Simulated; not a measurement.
# Simulated STM of Ag(100)-(2x1) missing row

Aim: Tersoff-Hamann images and vacuum spectra of Ag(100)-(2x1) missing row.

Method: plane-wave DFT, PBEsol, built-in PAW, in the first sound run; inputs show where later runs differ.

Most raw output is cut from this account.

**1. Starting point**

The cell holds 7 atoms: 7 Ag. Its edges and angles: a = 5.784 Å, b = 2.892 Å, c = 23.135 Å, α = 90.0°, β = 90.0°, γ = 90.0°. Vacuum lies along c.

**2. Relaxation**

The structure is relaxed first, because levels and dipoles at a surface follow the positions of the outer atoms.

File input.yaml:

```yaml
crystal:
  lattice:
    - [5.7841334701, 0.0, 0.0]
    - [0.0, 2.8920667351, 0.0]
    - [0.0, 0.0, 23.135]
  atoms:
    - { symbol: Ag, position: [0.25, 0.5, 0.3674086881] }
    - { symbol: Ag, position: [0.75, 0.5, 0.3674086881] }
    - { symbol: Ag, position: [0.0, 0.0, 0.455802896] }
    - { symbol: Ag, position: [0.5, 0.0, 0.455802896] }
    - { symbol: Ag, position: [0.25, 0.5, 0.544197104] }
    - { symbol: Ag, position: [0.75, 0.5, 0.544197104] }
    - { symbol: Ag, position: [0.0, 0.0, 0.6325913119] }
kpoints:
  mp_grid: { grid: [5, 10, 1] }
hamiltonian:
  xc: pbesol
scf:
  occupations: { method: fermi_dirac, width: 0.1 }
  convergence: { dr2_threshold: 1.0e-08 }
efield:
  axis: 3
  dipole_correction: true
  ramp_position: 0.97
  ramp_width: 0.06
relax:
  f_tol: 0.015
  max_steps: 90
  constraints: [{ sites: [0, 1, 2, 3] }]
output:
  write_potential: true
  write_density: true
  volumetric_format: npy
```

Started as:

```bash
dft run input.yaml --threads 4 --pin off --max-ram 6144MiB --backend cpu --events-out ev --progress --plain --runs-dir out
```

Elapsed: 45 s, on 4 threads of Arm Neoverse V2, shared host; peak memory 1.1 GiB; 2.9 min of CPU time.

Relaxation path:

```
step  energy less that of the first step (eV)  largest force component (eV/Å)
   1                                   0.0000                          0.6232
   2                                  -0.0744                          0.1248
   3                                  -0.0800                          0.0164
   4                                  -0.0801                          0.0030
```

Forces are held to the 4 operations that the run works with; a distortion that breaks them can't arise in this run.

The atoms that moved most (Å):

```
atom      dx     dy      dz  length
 Ag7   0.000  0.000  -0.264   0.264
 Ag5   0.041  0.000  -0.049   0.064
 Ag6  -0.041  0.000  -0.049   0.064
```

Numbers from this step:

* energy at zero smearing: -52653.1160 eV
* work function, upper face: 4.193 eV
* work function, lower face: 4.327 eV
* dipole along the normal: 0.01238 e·Å
* step between the vacuum levels: -0.1339 eV

The relaxation took 4 steps and lowered the energy by 0.080 eV; the largest force on the free atoms ends at 0.0030 eV/Å.

The work function of the upper face is 4.19 eV.

**3. Band densities for the images**

This step: plane-wave DFT, PBEsol, built-in PAW; Tersoff-Hamann images.

In the Tersoff-Hamann model the current follows the density of the states between the Fermi level and the bias, at the tip's place. That density is a faint tail, so the mesh is dense, empty bands are added and converged tightly, and narrow windows give the spectrum.

File input.yaml:

```yaml
crystal:
  lattice:
    - [5.7841334701, 0.0, 0.0]
    - [0.0, 2.8920667351, 0.0]
    - [0.0, 0.0, 23.135]
  atoms:
    - { symbol: Ag, position: [0.25, 0.5, 0.3674086881] }
    - { symbol: Ag, position: [0.75, 0.5, 0.3674086881] }
    - { symbol: Ag, position: [0.0, 0.0, 0.455802896] }
    - { symbol: Ag, position: [0.5, 0.0, 0.455802896] }
    - { symbol: Ag, position: [0.2571070238, 0.5, 0.5420674355] }
    - { symbol: Ag, position: [0.7428929762, 0.5, 0.5420674355] }
    - { symbol: Ag, position: [0.0, 0.0, 0.6211878658] }
kpoints:
  mp_grid: { grid: [10, 20, 1] }
hamiltonian:
  xc: pbesol
scf:
  occupations: { method: fermi_dirac, width: 0.05 }
  convergence: { dr2_threshold: 1.0e-09 }
  n_extra_bands: 17
efield:
  axis: 3
  dipole_correction: true
  ramp_position: 0.97
  ramp_width: 0.06
output:
  band_densities:
    - { e_range: [-0.3, 0] }
    - { e_range: [-1.0, 0] }
    - { e_range: [-2.0, 0] }
    - { e_range: [0, 0.3] }
    - { e_range: [0, 1.0] }
    - { e_range: [0, 2.0] }
    - { e_range: [-2.0, -1.8] }
    - { e_range: [-1.8, -1.6] }
    - { e_range: [-1.6, -1.4] }
    - { e_range: [-1.4, -1.2] }
    - { e_range: [-1.2, -1.0] }
    - { e_range: [-1.0, -0.8] }
    - { e_range: [-0.8, -0.6] }
    - { e_range: [-0.6, -0.4] }
    - { e_range: [-0.4, -0.2] }
    - { e_range: [-0.2, 0.0] }
    - { e_range: [0.0, 0.2] }
    - { e_range: [0.2, 0.4] }
    - { e_range: [0.4, 0.6] }
    - { e_range: [0.6, 0.8] }
    - { e_range: [0.8, 1.0] }
    - { e_range: [1.0, 1.2] }
    - { e_range: [1.2, 1.4] }
    - { e_range: [1.4, 1.6] }
    - { e_range: [1.6, 1.8] }
    - { e_range: [1.8, 2.0] }
  band_residual_tolerance: 0.0001
  dos: { projected: true, e_range: [-5, 4] }
  write_potential: true
  write_density: true
  volumetric_format: npy
```

Run time: 70 s. Hardware: 4 threads; peak memory 2.4 GiB; 4.6 min of CPU time.

This step gave:

```
energy at zero smearing        : -52653.1398 eV
work function, upper face      : 4.199 eV
work function, lower face      : 4.334 eV
dipole along the normal        : 0.01241 e·Å
decay constant at -0.3 V       : 1.180 Å⁻¹
decay constant at -1 V         : 1.188 Å⁻¹
decay constant at -2 V         : 1.208 Å⁻¹
decay constant at +0.3 V       : 1.182 Å⁻¹
decay constant at +1 V         : 1.004 Å⁻¹
decay constant at +2 V         : 0.9402 Å⁻¹
step between the vacuum levels : -0.1342 eV
```

Tip height over the top atom over a1 and a2. Constant current at the density 1.054e-05 e/Å^3, sample bias +0.3 V.

Ten even steps from '_' (2.92 Å) to '@' (3.75 Å):
```
@@@@@@%%##**++--::______::--++**##%%@@@@
@@@@@@%%##**++--::______::--++**##%%@@@@
@@@@@@%%##**++--::______::--++**##%%@@@@
@@@@@@%%##**++--::______::--++**##%%@@@@
@@@@@@%%##**++--::______::--++**##%%@@@@
@@@@@@%%##**++--..______..--++**##%%@@@@
@@@@@@%%##**++--..______..--++**##%%@@@@
@@@@@@%%##**++--..______..--++**##%%@@@@
@@@@@@%%##**++--..______..--++**##%%@@@@
@@@@@@%%##**++--..______..--++**##%%@@@@
@@@@@@%%##**++--..______..--++**##%%@@@@
@@@@@@%%##**++--..______..--++**##%%@@@@
@@@@@@%%##**++--..______..--++**##%%@@@@
@@@@@@%%##**++--..______..--++**##%%@@@@
@@@@@@%%##**++--::______::--++**##%%@@@@
@@@@@@%%##**++--::______::--++**##%%@@@@
@@@@@@%%##**++--::______::--++**##%%@@@@
@@@@@@%%##**++--::______::--++**##%%@@@@
@@@@@@%%##**++--::______::--++**##%%@@@@
@@@@@@%%##**++--::______::--++**##%%@@@@
```
Columns: a1 from 0 to 0.95; rows upwards: a2 from 0 to 0.95.

Tip height over the top atom over a1 and a2. Constant current at the density 1.245e-04 e/Å^3, sample bias +1 V.

Ten even steps from '0' (2.85 Å) to '9' (3.77 Å):
```
99987653200023567899
99987653200023567899
99987653200023567899
99987653200023567899
99987653200023567899
99987653100013567899
99987653100013567899
99987653100013567899
99987653100013567899
99987653100013567899
99987653100013567899
99987653100013567899
99987653100013567899
99987653100013567899
99987653200023567899
99987653200023567899
99987653200023567899
99987653200023567899
99987653200023567899
99987653200023567899
```
Columns: a1 from 0 to 0.95; rows upwards: a2 from 0 to 0.95.

Tip height over the top atom over a1 and a2. Constant current at the density 7.506e-06 e/Å^3, sample bias -0.3 V.

Values in Å, 12 rows by 16 columns, each cell a mean:
```
3.73 3.71 3.66 3.59 3.46 3.33 3.19 3.07 3.02 3.09 3.21 3.35 3.50 3.60 3.67 3.72
3.73 3.71 3.66 3.58 3.46 3.32 3.18 3.06 3.02 3.08 3.21 3.35 3.50 3.60 3.67 3.72
3.73 3.70 3.66 3.58 3.45 3.32 3.18 3.06 3.01 3.08 3.20 3.34 3.49 3.59 3.67 3.71
3.72 3.70 3.65 3.57 3.45 3.31 3.17 3.05 3.01 3.07 3.19 3.34 3.49 3.59 3.66 3.71
3.72 3.70 3.65 3.57 3.44 3.31 3.17 3.05 3.00 3.07 3.19 3.33 3.48 3.58 3.66 3.70
3.71 3.69 3.64 3.57 3.44 3.30 3.16 3.05 3.00 3.06 3.19 3.33 3.48 3.58 3.65 3.70
3.71 3.69 3.64 3.57 3.44 3.31 3.17 3.05 3.00 3.06 3.19 3.33 3.48 3.58 3.66 3.70
3.72 3.70 3.65 3.57 3.44 3.31 3.17 3.05 3.00 3.07 3.19 3.33 3.48 3.59 3.66 3.70
3.72 3.70 3.65 3.58 3.45 3.32 3.18 3.06 3.01 3.07 3.20 3.34 3.49 3.59 3.66 3.71
3.73 3.71 3.66 3.58 3.46 3.32 3.18 3.06 3.02 3.08 3.21 3.35 3.50 3.60 3.67 3.71
3.73 3.71 3.66 3.59 3.46 3.33 3.19 3.07 3.02 3.09 3.21 3.35 3.50 3.60 3.67 3.72
3.73 3.71 3.67 3.59 3.46 3.33 3.19 3.07 3.02 3.09 3.21 3.35 3.50 3.60 3.68 3.72
```
Columns: a1 from 0 to 0.95; rows upwards: a2 from 0 to 0.95.

Tip height over the top atom over a1 and a2. Constant current at the density 3.992e-05 e/Å^3, sample bias -1 V.

Ten even steps from '0' (2.87 Å) to '9' (3.76 Å):
```
99987653200023567899
99987653200023567899
99987653200023567899
99987653200023567899
99987653200023567899
99987653100013567899
99987653100013567899
99987653100013567899
99987653100013567899
99987653100013567899
99987653100013567899
99987653100013567899
99987653100013567899
99987653100013567899
99987653200023567899
99987653200023567899
99987653200023567899
99987653200023567899
99987653200023567899
99987653200023567899
```
Columns: a1 from 0 to 0.95; rows upwards: a2 from 0 to 0.95.

Density over a1 and a2. Constant height 3.5 Å over the top atom, sample bias -0.3 V.

Ten even steps from '0' (0.28 × 1e-5 e/Å³) to '9' (1.35 × 1e-5 e/Å³):
```
99875421000001245789
99875421000001245789
99875421000001245789
99875421000001245789
99875321000001235789
99865321000001235689
99865321000001235689
98865321000001235688
98865321000001235688
98865321000001235688
98865321000001235688
98865321000001235688
99865321000001235689
99865321000001235689
99875321000001235789
99875421000001245789
99875421000001245789
99875421000001245789
99875421000001245789
99875421000001245789
```
Columns: a1 from 0 to 0.95; rows upwards: a2 from 0 to 0.95.

Local density of states 4 A over the top atom against energy, zero at the Fermi level; values in e/(Å³ eV):

```
energy (eV)  mean over the cell  over Ag (atom 7)
      -1.90              2.8e-6            4.9e-6
      -1.70              7.7e-6            1.4e-5
      -1.50              7.8e-6            1.4e-5
      -1.30              1.0e-6            1.7e-6
      -1.10              1.1e-5            1.9e-5
      -0.90              1.2e-5            2.2e-5
      -0.70              2.1e-5            3.8e-5
      -0.50              7.4e-6            1.3e-5
      -0.30              1.2e-5            2.3e-5
      -0.10              8.9e-6            1.4e-5
       0.10              1.3e-5            2.4e-5
       0.30              1.1e-5            1.7e-5
       0.50              7.5e-5            1.2e-4
       0.70              5.9e-5            1.0e-4
       0.90              7.1e-5            1.2e-4
       1.10              7.1e-5            1.2e-4
       1.30              9.4e-5            1.3e-4
       1.50              1.5e-4            2.7e-4
       1.70              9.5e-5            1.6e-4
       1.90              1.2e-4            1.9e-4
```

States from -0.3 to 0 eV. Planar mean of the window's density against height over the top atom:

```
height over the top atom (Å)  planar mean of the window's density (e/Å³)
                        1.50                                      6.0e-4
                        1.75                                      3.7e-4
                        2.00                                      2.2e-4
                        2.25                                      1.3e-4
                        2.50                                      7.4e-5
                        2.75                                      4.2e-5
                        3.00                                      2.4e-5
                        3.25                                      1.3e-5
                        3.50                                      7.5e-6
                        3.75                                      4.2e-6
                        4.00                                      2.3e-6
                        4.25                                      1.3e-6
                        4.50                                      7.1e-7
                        4.75                                      3.9e-7
                        5.00                                      2.1e-7
                        5.25                                      1.2e-7
                        5.50                                      6.4e-8
                        5.75                                      3.5e-8
                        6.00                                      1.9e-8
                        6.25                                      1.1e-8
                        6.50                                      5.9e-9
                        6.75                                      3.3e-9
                        7.00                                      1.9e-9
```

Projected DOS per atom over height of the atomic layer and energy from the Fermi level. Layers: Ag2 Ag2 Ag2 Ag from below.

Ten even steps from '_' (0.08 states/eV) to '@' (4.71 states/eV), each cell a mean:
```
________
________
________
________
________
________
________
________
________
________
________
________
________
________
________
________
--==++++
%%##**%%
@@==**@@
%%==++@@
**++****
++++##**
```
Columns: height of the atomic layer (Å) from 8.5 to 14.4 (not evenly spaced); rows upwards: energy from the Fermi level (eV) from -4.97 to 3.92.

Band density in the ca plane at fractional y = 0.500, with atoms of Ag within 0.2 Å of it.

Ten steps, logarithmic in the rise over the least value, from '0' (0.00 × 1e-2 Å⁻³) to '9' (2.72 × 1e-2 Å⁻³), each cell a mean:
```
00000001234566665555555555555555543210000000
00000001234566665555555556655555543210000000
00000001234566885444554468755554432110000000
00000000134566996444455479865544322100000000
00000000124556875445555579755543221100000000
00000000123456655555555666666543211000000000
00000000123455655555556666766542210000000000
00000000123455555555556667766542210000000000
00000000123455655555556666666543210000000000
00000000123456764455555668766543211000000000
00000000124556986444555579855543321100000000
00000001134566986444554479865544432110000000
00000001234566765445555456655555443210000000
00000001234566665555555555555555543210000000
00000001234566665555555555555555543210000000
```
Columns run along c (16.0 Å, from fractional 0.15 to 0.84 of the cell), rows up along a (5.8 Å). Atoms in or near the plane, at fractional coordinates: Ag at (0.37, 0.25), Ag at (0.37, 0.75), Ag at (0.54, 0.26), Ag at (0.54, 0.74).

Band density in the ca plane at fractional y = 0.500, with atoms of Ag within 0.2 Å of it.

Ten steps, logarithmic in the rise over the least value, from '0' (0.00 × 1e-2 Å⁻³) to '9' (9.79 × 1e-2 Å⁻³), each cell a mean:
```
00000001234566655545555555545566654321000000
00000001234566665444555456655555554311000000
00000001234566875444554478865555443210000000
00000001134567996444455589965544432110000000
00000000124566875444455679765543321100000000
00000000123556655444555666665443211000000000
00000000123455555555555556665432210000000000
00000000123455555555555556665432110000000000
00000000123455555555555566665433211000000000
00000000124566764444555677765543221100000000
00000000134566986444455589865544322100000000
00000001134566986444454479965554433210000000
00000001234566765444555457755555543210000000
00000001234566655445555555555556554321000000
00000001234566655545555555545566654321000000
```
Columns run along c (16.0 Å, from fractional 0.15 to 0.84 of the cell), rows up along a (5.8 Å). Atoms in or near the plane, at fractional coordinates: Ag at (0.37, 0.25), Ag at (0.37, 0.75), Ag at (0.54, 0.26), Ag at (0.54, 0.74).

Band density in the ca plane at fractional y = 0.500, with atoms of Ag within 0.2 Å of it.

Ten steps, logarithmic in the rise over the least value, from '0' (0.00 Å⁻³) to '9' (0.20 Å⁻³), each cell a mean:
```
00000000123455555444554444445556554311000000
00000000123555654444444455544555543210000000
00000000124566875444444478864555443210000000
00000000124567997444444589965544332100000000
00000000124566875444445579765443221100000000
00000000123556655444455566665432211000000000
00000000123455555444555555555432110000000000
00000000123455555444555555554432110000000000
00000000123455555444455555555432110000000000
00000000124566765444455577765433211000000000
00000000124566986444445589865443321100000000
00000000124566986444444579964544432110000000
00000000124566765444444467754555543210000000
00000000123455554444454445545555554210000000
00000000123455555444555444445556554311000000
```
Columns run along c (16.0 Å, from fractional 0.15 to 0.84 of the cell), rows up along a (5.8 Å). Atoms in or near the plane, at fractional coordinates: Ag at (0.37, 0.25), Ag at (0.37, 0.75), Ag at (0.54, 0.26), Ag at (0.54, 0.74).

By hand: a state at energy E under a flat barrier decays with κ = 0.512 √(barrier in eV) Å⁻¹. For the window at +0.3 V the mean barrier is 4.20 − (+0.15) = 4.05 eV, so κ = 1.03 Å⁻¹ for states at the zone centre; the fit gives 1.18 Å⁻¹. It is larger, as for states with momentum along the surface, which decay faster.

Over the biases and setpoints the corrugation runs from 0.74 to 0.95 Å.

**4. The same run with other settings**

A run with a changed input: it repeats the earlier run that gave the images with kpoints.mp_grid.grid from [10, 20, 1] to [3, 5, 1]; its output block differs too.

input.yaml, the sections that differ from step 3:

```yaml
kpoints:
  mp_grid: { grid: [3, 5, 1] }
output:
  band_densities: [{ e_range: [-1.0, 0] }, { e_range: [0, 1.0] }]
  write_potential: true
  write_density: true
  volumetric_format: npy
# crystal, hamiltonian, scf, efield: as in step 3
```

Wall time 6.8 s (4 threads); peak memory 0.9 GiB; 26 s of CPU time.

```
                                    quantity  this run  earlier run  difference
              work function, upper face (eV)     4.244        4.199       0.045
              work function, lower face (eV)     4.380        4.334       0.047
               dipole along the normal (e·Å)   0.01254      0.01241      1.3e-4
                decay constant at -1 V (Å⁻¹)     1.218        1.188       0.030
corrugation at -1 V, setpoint from 3.5 Å (Å)    0.8937       0.8949     -0.0012
                decay constant at +1 V (Å⁻¹)     1.039        1.004       0.035
corrugation at +1 V, setpoint from 3.5 Å (Å)    0.9212       0.9171      0.0041
```

What moves beyond 0.01 in its unit (for the dipole 0.5 % and 5e-5 e·Å, for corrugations under 0.1 Å a tenth of their size): work function, lower face (+0.0466 eV), work function, upper face (+0.0452 eV), decay constant at +1 V (+0.0352 Å⁻¹), decay constant at -1 V (+0.0297 Å⁻¹) and dipole along the normal (+0.000133 e·Å).

The change shows in the results, which are not taken further.

(Continued in part 2 of 2.)

[Logs are printed without paths, hosts, clocks, repeated set-up lines and the standing remarks that a program may print on its own settings, such as how far it seeks lower states.]

[Hosts, paths, dates, database ids (printed as entryN), source tags and the programs' standing remarks are cut or masked in the printed files.]
